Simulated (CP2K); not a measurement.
Consider N-methylpyrrole at its PBE geometry (Å).

```xyz
13

C     1.8661    0.0214    0.2382
N     0.4183    0.0115    0.1128
C    -0.3643   -1.1226    0.0427
C    -1.6713   -0.7320   -0.1972
C    -1.6780    0.6889   -0.2856
C    -0.3753    1.1196   -0.0935
H     2.1885    0.9488    0.7266
H     2.3566   -0.0519   -0.7441
H     2.1879   -0.8258    0.8564
H     0.0753   -2.1052    0.1758
H    -2.5238   -1.3965   -0.2886
H    -2.5364    1.3293   -0.4574
H     0.0564    2.1144   -0.0861
```

Method: CP2K XAS_TDP, all-electron GAPW, PBEh(45%), aug-cc-pVDZ, TDA, no relativity.

Question: Where do the C K-edge lines lie, and how strong are they?

Leading lines: C1 284.77 eV, C3 282.61 eV and C4 282.20 eV. The leading line of an atom is its first one with 35 % of the strongest within 2.5 eV of its lowest line over the strength cut. 

The first six lines of each atom with a strength over 0.0015:

```csv
atom,energy (eV),states,"strength, one atom"
C1 (bonded to N and 3 H),284.77,1,0.0093
,285.19,1,0.0178
,285.50,1,0.0254
,285.74,1,0.0129
,286.56,1,0.0056
,286.62,1,0.0037
"C3 (bonded to C, N and H), 2 alike",282.61,1,0.0493
,284.49,1,0.0101
,285.30,1,0.0031
,285.68,1,0.0041
,285.97,1,0.0022
,286.05,1,0.0024
"C4 (bonded to 2 C and H), 2 alike",282.20,1,0.0485
,283.81,1,0.0076
,284.12,1,0.0042
,284.37,1,0.0017
,285.36,1,0.0032
,285.76,1,0.0016
```

Lines are vertical, at one geometry, with no vibrational structure. Without a correction of the core level, line positions, and the gaps between valence and Rydberg lines, follow the share of exact exchange. At this level such K lines come out 3 to 6 eV under measured ones. These values hold no scalar relativity, about 0.1 eV for C 1s. Rydberg lines, and the discretised continuum above threshold, depend on the basis and the box.

The run (CP2K, core-level spectrum, PBEh(45%), all-electron, C5H7N, 13 atoms, basis aug-cc-pVDZ) took 91 s on 2 threads of Intel Xeon Platinum 8559C (Emerald Rapids), shared host.

[Banner, clock and machine lines of the logs are left out without a mark of their own.]

[Logs are printed without paths, hosts, clocks, repeated set-up lines and the standing remarks that a program may print on its own settings, such as how far it seeks lower states.]

[Hosts, paths, dates, database ids (printed as entryN), source tags and the programs' standing remarks are cut or masked in the printed files.]
